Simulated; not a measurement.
Entries from a set of simulations; values are calculated unless marked as measured.

**Sc2COS MXene monolayer in a perpendicular field**

The cell holds 5 atoms: 1 S, 2 Sc, 1 C and 1 O. Its edges and angles: a = 3.299 Å, b = 3.299 Å, c = 23.250 Å, α = 90.0°, β = 90.0°, γ = 120.0°. Vacuum lies along c.

```
method                                        : plane-wave DFT, PBE-D3(BJ), built-in PAW (and 10 further levels or steps)
program                                       : unnamed code
settings of one run                           : cutoff 420 eV, 18×18×1 k-mesh, smearing width 0.02585 eV, 1 layers, stack Sc2COS MXene monolayer, PAW set soft 2
cost                                          : 19 runs, 4.4 min in all on 4 threads of Intel Xeon Platinum 8488C (Sapphire Rapids), shared host (the runs of this entry)
notes                                         : The program’s warnings: xc potential rough in thin density. Across the functionals the thickness runs from 6.59 to 6.76 Å; those runs use a coarser k-mesh, so they are to be compared with each other. There is no gap over 0.03 eV, with or without the field. The main runs have no spin polarisation; a magnetic state could lie lower and would change these results. The MXene’s terminations sit over the metal atoms of its far layer; the site over carbon or nitrogen, which some compounds prefer, was not run.
gap without field                             : none
work function, upper face                     : 6.22 eV
step between the vacuum levels                : -0.361 eV
equivalent conductor thickness, atoms held    : 6.70 Å
equivalent conductor thickness, atoms relaxed : 7.03 Å
equivalent conductor thickness, LDA           : 6.76 Å
equivalent conductor thickness, PBE           : 6.75 Å
equivalent conductor thickness, r2SCAN        : 6.68 Å
equivalent conductor thickness, HSE06         : 6.59 Å
```

The induced dipole equals that of a perfect conductor 6.70 Å thick, while the outer atoms lie 5.25 Å apart. The two faces differ: the vacuum level above lies 0.36 eV lower than the one below.

[Logs are printed without paths, hosts, clocks, repeated set-up lines and the standing remarks that a program may print on its own settings, such as how far it seeks lower states.]

[Hosts, paths, dates, database ids (printed as entryN), source tags and the programs' standing remarks are cut or masked in the printed files.]

[Maps of the electrostatic potential energy from the program leave out the sawtooth potential of an applied field or a dipole correction, so their vacuum need not be flat; planar profiles and work functions include it.]
